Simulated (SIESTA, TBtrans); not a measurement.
# 5 atomic layers of GaSb(001), Sb-terminated, between W(100) leads (relaxed at zero bias, lead layers held): electron transport

A study of how the conductance of 5 atomic layers of GaSb(001), Sb-terminated, between W(100) leads (relaxed at zero bias, lead layers held) changes with the level of theory. The current runs along the third cell vector; the first and last atoms are layers of the leads.

Method: PBE, numerical atomic orbitals (DZP), PseudoDojo norm-conserving files converted to PSML; other levels are named step by step, in the first sound run; inputs show where later runs differ, in SIESTA 5.4.2 and TBtrans 5.4.2.

### Step 1. Starting point

The cell holds 31 atoms: 26 W, 3 Sb and 2 Ga. Cell: a = 4.497 Å, b = 4.497 Å, c = 29.413 Å, α = 90.0°, β = 90.0°, γ = 90.0°. Regions: left electrode layer, 8 atoms (8 W); scattering region, 15 atoms (10 W, 3 Sb and 2 Ga); right electrode layer, 8 atoms (8 W). The structure's axis is c.

### Step 2. Relaxation with the leads held

Contact distances set the coupling to the leads, so they are relaxed before any transport step; the lead layers are held so that they stay copies of the electrode cell.

Contents of RELAX.fdf:

```
SystemLabel RELAX
NumberOfAtoms 31
NumberOfSpecies 3
%block ChemicalSpeciesLabel
  1 74 W
  2 51 Sb
  3 31 Ga
%endblock ChemicalSpeciesLabel
LatticeConstant 1.0 Ang
%block LatticeVectors
  4.497199 0.000000 0.000000
  0.000000 4.497199 0.000000
  0.000000 0.000000 29.412821
%endblock LatticeVectors
AtomicCoordinatesFormat Ang
%block AtomicCoordinatesAndAtomicSpecies
  0.000000 0.000000 0.795000 1
  2.248600 2.248600 0.795000 1
  2.248600 0.000000 2.385000 1
  0.000000 2.248600 2.385000 1
  0.000000 0.000000 3.975000 1
  2.248600 2.248600 3.975000 1
  2.248600 0.000000 5.565000 1
  0.000000 2.248600 5.565000 1
  0.000000 0.000000 7.155000 1
  2.248600 2.248600 7.155000 1
  2.248600 0.000000 8.745000 1
  0.000000 2.248600 8.745000 1
  0.000000 0.000000 10.864410 2
  2.248600 0.000000 12.387910 3
  2.248600 2.248600 13.911410 2
  0.000000 2.248600 15.434910 3
  0.000000 0.000000 16.958410 2
  2.248600 0.000000 19.077821 1
  0.000000 2.248600 19.077821 1
  0.000000 0.000000 20.667821 1
  2.248600 2.248600 20.667821 1
  2.248600 0.000000 22.257821 1
  0.000000 2.248600 22.257821 1
  0.000000 0.000000 23.847821 1
  2.248600 2.248600 23.847821 1
  2.248600 0.000000 25.437821 1
  0.000000 2.248600 25.437821 1
  0.000000 0.000000 27.027821 1
  2.248600 2.248600 27.027821 1
  2.248600 0.000000 28.617821 1
  0.000000 2.248600 28.617821 1
%endblock AtomicCoordinatesAndAtomicSpecies
XC.Functional GGA
XC.Authors PBE
PAO.BasisSize DZP
PAO.EnergyShift 0.01 Ry
PAO.SplitNorm 0.15
Mesh.Cutoff 200 Ry
ElectronicTemperature 1200 K
Spin non-polarized
MaxSCFIterations 100
SCF.MustConverge false
SCF.DM.Tolerance 0.001
SCF.H.Tolerance 0.01 eV
SCF.Mixer.Method Pulay
SCF.Mixer.Weight 0.1
SCF.Mixer.History 8
WriteMullikenPop 1
%block kgrid.MonkhorstPack
  3 0 0 0.0
  0 3 0 0.0
  0 0 1 0.0
%endblock kgrid.MonkhorstPack
MD.TypeOfRun Broyden
MD.Steps 14
MD.MaxForceTol 0.1 eV/Ang
MD.MaxDispl 0.15 Ang
Geometry.Must.Converge false
WriteForces true
WriteMDXmol true
%block Geometry.Constraints
  atom [1 -- 8]
  atom [24 -- 31]
%endblock Geometry.Constraints
```

Launch:

```bash
$ OMP_NUM_THREADS=1 mpirun -n 4 siesta RELAX.fdf > relax.out
```

The program printed:

```text
[set-up: chosen lines alone; mixer, timer, moment and ruler lines and repeats of a warning are left out throughout]
                           *  WELCOME TO SIESTA  *
reinit: Reading from file RELAX.fdf
reinit: System Label: RELAX
Semicore shell(s) with  8 electrons included in the valence for W
Semicore shell(s) with 10 electrons included in the valence for Sb
Semicore shell(s) with 10 electrons included in the valence for Ga
%block PAO.Basis                 # Define Basis set
# WARNING: This information might be incomplete!
W                     5                    # Species label, number of l-shells
 n=5   0   1                         # n, l, Nzeta
   2.777
   1.000
 n=6   0   2                         # n, l, Nzeta
   6.681      4.937
   1.000      1.000
 n=5   1   1                         # n, l, Nzeta
   3.293
   1.000
 n=6   1   1                         # n, l, Nzeta
   6.681
   1.000
 n=5   2   2                         # n, l, Nzeta
   5.647      3.913
   1.000      1.000
Sb                    4                    # Species label, number of l-shells
 n=5   0   2                         # n, l, Nzeta
   5.307      3.824
   1.000      1.000
 n=5   1   2                         # n, l, Nzeta
   6.817      4.987
   1.000      1.000
 n=4   2   1                         # n, l, Nzeta
   3.101
   1.000
 n=5   2   1                         # n, l, Nzeta
   6.817
   1.000
Ga                    4                    # Species label, number of l-shells
 n=4   0   2                         # n, l, Nzeta
   5.761      4.135
   1.000      1.000
 n=4   1   2                         # n, l, Nzeta
   7.969      5.866
   1.000      1.000
 n=3   2   1                         # n, l, Nzeta
   3.094
   1.000
 n=4   2   1                         # n, l, Nzeta
   7.969
   1.000
%endblock PAO.Basis
siesta: System type = bulk
initatomlists: Number of atoms, orbitals, and projectors:     31   584   922
redata: Spin configuration                          = none
redata: Mesh Cutoff                                 =   200.0000 Ry
redata: Max. number of SCF Iter                     =      100
Total number of electrons:   435.000000
siesta: k-grid: Number of k-points = 5
  [ 1 -- 8 ]
  [ 24 -- 31 ]
                        Begin Broyden opt. move =      0
Attempting to read DM from file... Failed...
InitMesh: MESH = 40 x 40 x 256 = 409600
InitMesh: Mesh cutoff (required, used) =   200.000   209.367 Ry
[...]
iscf     Eharris(eV)        E_KS(eV)     FreeEng(eV)     dDmax    Ef(eV) dHmax(eV)
   scf:    1   -64932.441471   -65134.396032   -65134.885648  1.056367 -2.348747 44.749649
   scf:    2   -41920.704439   -57834.660192   -57835.464019  1.513857 -3.035460464.581588
   scf:    3   -64057.116449   -65153.854323   -65154.289805  1.602941 -2.731293 44.201346
   scf:    4   -65215.777965   -65194.340487   -65194.816298  0.127599 -2.677444 23.513784
   scf:    5   -65216.359747   -65207.365710   -65207.905713  0.062411 -2.728827 14.119568
   scf:    6   -65155.071711   -65199.893486   -65200.624104  0.205637 -3.079928 22.968668
   scf:    7   -65217.295087   -65212.459111   -65213.122497  0.052873 -3.176940 13.040790
   scf:    8   -65219.263759   -65217.818439   -65218.448555  0.034403 -3.237796  3.480102
   scf:    9   -65217.697153   -65218.215478   -65218.850934  0.028957 -3.242586  1.641330
   scf:   10   -65218.114868   -65218.269187   -65218.910856  0.008921 -3.252283  1.425302
   scf:   11   -65218.267373   -65218.326767   -65218.959504  0.011508 -3.263135  0.642195
   scf:   12   -65218.298249   -65218.334994   -65218.972123  0.004079 -3.267835  0.572197
[... 130 or more further cycles, with the geometry moves between them ...]
   scf:   10   -65219.421952   -65219.421740   -65220.001122  0.000161 -3.241585  0.011442
   scf:   11   -65219.421811   -65219.421778   -65220.001129  0.000071 -3.241694  0.002282
SCF Convergence by DM+H criterion
max |DM_out - DM_in|         :     0.0000705963
max |H_out - H_in|      (eV) :     0.0022817054
SCF cycle converged after 11 iterations
[...]
siesta: E_KS(eV) =           -65219.4218
[...]
Max    0.104464    constrained
[...]
Begin Broyden opt. move =     12
[...]
InitMesh: MESH = 40 x 40 x 256 = 409600
InitMesh: Mesh cutoff (required, used) =   200.000   209.367 Ry
[...]
iscf     Eharris(eV)        E_KS(eV)     FreeEng(eV)     dDmax    Ef(eV) dHmax(eV)
   scf:    1   -65213.777210   -65217.588253   -65218.142589  0.023921 -3.248549  7.120346
   scf:    2    49026.594003   -27224.625322   -27225.282974  2.835612 -4.842601**********
   scf:    3   -65293.652759   -65215.609936   -65216.206900  2.832126 -3.240176 10.714168
   scf:    4   -65218.727744   -65219.220146   -65219.794595  0.037666 -3.241712  2.038472
   scf:    5   -65219.323171   -65219.331381   -65219.907318  0.009964 -3.240418  1.594063
   scf:    6   -65219.409788   -65219.380736   -65219.957644  0.003018 -3.240800  1.183522
   scf:    7   -65219.419779   -65219.402540   -65219.980153  0.001204 -3.241446  0.842004
   scf:    8   -65219.428619   -65219.420057   -65219.999392  0.001313 -3.241574  0.302006
   scf:    9   -65219.419214   -65219.421666   -65220.002127  0.001006 -3.241914  0.060959
   scf:   10   -65219.422200   -65219.421982   -65220.002258  0.000209 -3.242018  0.009834
SCF Convergence by DM+H criterion
max |DM_out - DM_in|         :     0.0002093155
max |H_out - H_in|      (eV) :     0.0098340779
SCF cycle converged after 10 iterations
[...]
siesta: E_KS(eV) =           -65219.4220
[...]
Max    0.041659    constrained
[...]
outcoor: Relaxed atomic coordinates (Ang):
[...]
siesta: Final energy (eV):
siesta:  Band Struct. =  -13018.668118
siesta:       Kinetic =   22072.464151
siesta:       Hartree =   46693.657018
siesta:         Edftu =       0.000000
siesta:       Eso     =       0.000000
siesta:    Ext. field =       0.000000
siesta:         Exch. =  -13744.173281
siesta:         Corr. =    -957.150991
siesta:     Bulk bias =       0.000000
siesta:   Exch.-corr. =  -14701.324272
siesta:  Ion-electron = -118562.472242
siesta:       Ion-ion =    -721.746637
siesta:       Ekinion =       0.000000
siesta: D3 dispersion =       0.000000
siesta:         Total =  -65219.421982
siesta:         Fermi =      -3.242018
siesta: Atomic forces (eV/Ang):
siesta:      1    0.000008    0.000009    0.055335
siesta:      2   -0.000008   -0.000008    0.102043
siesta:      3   -0.000007    0.000008   -0.097498
siesta:      4    0.000009   -0.000009   -0.114955
siesta:      5    0.000007    0.000009    0.319219
siesta:      6   -0.000007   -0.000006    0.375174
siesta:      7   -0.000014    0.000006   -0.244238
siesta:      8    0.000002   -0.000004   -0.168864
siesta:      9   -0.000006    0.000000    0.002050
siesta:     10    0.000006    0.000000    0.011852
siesta:     11    0.000006    0.000001   -0.018608
siesta:     12   -0.000002   -0.000001    0.001911
siesta:     13    0.000007   -0.000000    0.041659
siesta:     14   -0.000008   -0.000000    0.006189
siesta:     15    0.000001    0.000000   -0.003174
siesta:     16   -0.000002   -0.000002   -0.002267
siesta:     17   -0.000001   -0.000003   -0.006411
siesta:     18   -0.000001   -0.000016    0.008779
siesta:     19   -0.000005   -0.000010    0.029335
siesta:     20   -0.000014   -0.000005    0.004518
siesta:     21   -0.000003   -0.000072   -0.001246
siesta:     22    0.000049    0.000260    0.007006
siesta:     23    0.000032   -0.000001    0.002707
siesta:     24   -0.000009   -0.000036   -0.193611
siesta:     25   -0.000028   -0.000098   -0.258191
siesta:     26   -0.000010    0.000001    0.191176
siesta:     27    0.000006   -0.000017    0.187103
siesta:     28    0.000009    0.000011   -0.077094
siesta:     29   -0.000007   -0.000009   -0.120909
siesta:     30   -0.000007    0.000010   -0.010097
siesta:     31    0.000008   -0.000006    0.006468
siesta: ----------------------------------------
siesta:    Tot    0.000013    0.000014    0.035360
[...]
WARNING: BASIS_ENTHALPY and BASIS_HARRIS_ENTHALPY files are deprecated. They will be removed in future releases.
[...]
Mulliken Atomic Populations:
Atom #   charge [q] valence [e]  Species
     1    -0.003398   14.003398  W
     2    -0.005744   14.005744  W
     3     0.002134   13.997866  W
     4     0.003445   13.996555  W
     5    -0.009845   14.009845  W
     6    -0.017381   14.017381  W
     7     0.007712   13.992288  W
     8     0.011843   13.988157  W
     9    -0.054296   14.054296  W
    10    -0.140534   14.140534  W
    11     0.204595   13.795405  W
    12     0.263589   13.736411  W
    13    -0.148920   15.148920  Sb
    14    -0.408771   13.408771  Ga
    15     0.589809   14.410191  Sb
    16    -0.408432   13.408432  Ga
    17    -0.144426   15.144426  Sb
    18     0.260259   13.739741  W
    19     0.201723   13.798277  W
    20    -0.051192   14.051192  W
    21    -0.138072   14.138072  W
    22     0.010571   13.989429  W
    23     0.006669   13.993331  W
    24    -0.012738   14.012738  W
    25    -0.020387   14.020387  W
    26     0.005284   13.994716  W
    27     0.004382   13.995618  W
    28    -0.003135   14.003135  W
    29    -0.005472   14.005472  W
    30     0.000281   13.999719  W
    31     0.000446   13.999554  W
--------------------
 Total     0.000000
[...]
Job completed
Job completed
```

Elapsed: 7.5 min, on 4 MPI ranks of Intel Xeon Platinum 8375C at 2.90GHz (Ice Lake), shared host; peak memory 1.2 GiB.

The steps of the relaxation:

```
step  energy less that of the first step (eV)
   1                                   0.0000
   2                                  -0.2469
   3                                  -0.7627
   4                                  -0.9569
   5                                  -0.9697
   6                                  -1.0521
   7                                  -0.9425
   8                                  -1.0648
   9                                  -1.0492
  10                                  -1.0674
  11                                  -1.0685
  12                                  -1.0696
```

The atoms that moved most (Å):

```
atom     dx     dy      dz  length
Sb17  0.000  0.000   0.421   0.421
Sb13  0.000  0.000  -0.420   0.420
 W18  0.000  0.000   0.075   0.075
 W12  0.000  0.000  -0.068   0.068
Ga14  0.000  0.000  -0.065   0.065
Ga16  0.000  0.000   0.062   0.062
 W19  0.000  0.000   0.059   0.059
 W10  0.000  0.000   0.050   0.050
```

Final coordinates:

```xyz
31
Lattice="4.4972 0.0000 0.0000 0.0000 4.4972 0.0000 0.0000 0.0000 29.4128" Properties=species:S:1:pos:R:3 pbc="T T T"
W     0.0000    0.0000    0.7950
W     2.2486    2.2486    0.7950
W     2.2486    0.0000    2.3850
W     0.0000    2.2486    2.3850
W     0.0000    0.0000    3.9750
W     2.2486    2.2486    3.9750
W     2.2486    0.0000    5.5650
W     0.0000    2.2486    5.5650
W     0.0000    0.0000    7.1516
W     2.2486    2.2486    7.2054
W     2.2486    0.0000    8.6958
W     0.0000    2.2486    8.6770
Sb    0.0000    0.0000   10.4446
Ga    2.2486    0.0000   12.3230
Sb    2.2486    2.2486   13.9107
Ga    0.0000    2.2486   15.4973
Sb    0.0000    0.0000   17.3795
W     2.2486    0.0000   19.1524
W     0.0000    2.2486   19.1368
W     0.0000    0.0000   20.6784
W     2.2486    2.2486   20.6248
W     2.2486    0.0000   22.2705
W     0.0000    2.2486   22.2755
W     0.0000    0.0000   23.8478
W     2.2486    2.2486   23.8478
W     2.2486    0.0000   25.4378
W     0.0000    2.2486   25.4378
W     0.0000    0.0000   27.0278
W     2.2486    2.2486   27.0278
W     2.2486    0.0000   28.6178
W     0.0000    2.2486   28.6178
```

This step gave:

* free energy: -65220.0023 eV
* Fermi energy: -3.242 eV
* orbitals: 584
* largest force component on a free atom: 0.04166 eV/Å
* geometry steps: 13

The path lists 12 of the run's 13 geometries; the energy of the last one is missing from the table. From the first geometry to the last the energy changes by -1.07 eV.

[end of part 1 of 3]

[Logs are printed without paths, hosts, clocks, repeated set-up lines and the standing remarks that a program may print on its own settings, such as how far it seeks lower states.]

[Hosts, paths, dates, database ids (printed as entryN), source tags and the programs' standing remarks are cut or masked in the printed files.]

[The hand estimate by Mott's formula is printed only where it lies within 25 % of the full integral.]
